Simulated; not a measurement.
Records of electronic-structure calculations.

```xyz
3
Lattice="3.285 0.000 0.000 -1.642 2.845 0.000 0.000 0.000 29.900" Properties=species:S:1:pos:R:3 subject="From HSE06 to G0W0: WSe2 (2H monolayer)" method="G0W0 on HSE06, plane waves, PAW (and 1 further level or step)" program="unnamed code" settings_of_one_run="cutoff 420 eV, 9×9×1 k-mesh, default PAW, empty bands 251, screening cutoff 54 eV, screening contour deformation, QP bands (v2, c2)" cost="2 runs, 1.8 min in all on 1 × NVIDIA H100 80GB HBM3 (shared by 6 runs) with 3 threads of AMD EPYC 7R13 (Zen 3), shared host (the runs of this entry)" notes="In doubt: masses and optical values from hybrid runs of this build are listed as unsure (in some of the runs), which bears on the screening that GW takes from such a start. Values taken over the cell’s volume include its vacuum. The structure was relaxed with PBE-D3(BJ). Limits: coarse mesh for a sheet; no spin-orbit coupling. Bands and cutoff are finite, so the gap is not at the basis limit. The miss can reach some tenths of an eV and take either sign; the mesh is an error of its own. The calculation has static nuclei and no excitons; a measured gap holds zero-point and thermal motion, which mostly lowers it. A miss this large is more than these effects usually give: the weak screening of a free sheet binds excitons tightly, and optical edges lie far under the quasiparticle gap. With atoms this heavy the missing spin-orbit coupling can matter too. The mesh in the plane is coarse for a sheet; gap and any exciton binding can still move on denser ones." hse06_gap="2.15 eV, direct" g0w0_gap_on_the_mesh="2.65 eV, from k = (0.333, 0.333, 0.000) to k = (0.333, 0.333, 0.000)" gw_settings="9×9×1 mesh, 251 empty bands, screening to 54 eV" known_limits="not at the basis limit; coarse mesh for a sheet; no spin-orbit coupling"
W     0.000    1.897   14.950
Se    1.642    0.948   16.635
Se    1.642    0.948   13.265
```

[Paths, hosts, dates, memory and timing lines, banners, echoed tables and standing remarks are left out of the program output.]

[Logs are printed without paths, hosts, clocks, repeated set-up lines and the standing remarks that a program may print on its own settings, such as how far it seeks lower states.]

[Runs of the session that timed out or met a known fault of the program may be left out.]

[Cells called generated may have been cut or substituted from an entry of the Crystallography Open Database or the Materials Project.]

[Hosts, paths, dates, database ids (printed as entryN), source tags and the programs' standing remarks are cut or masked in the printed files.]
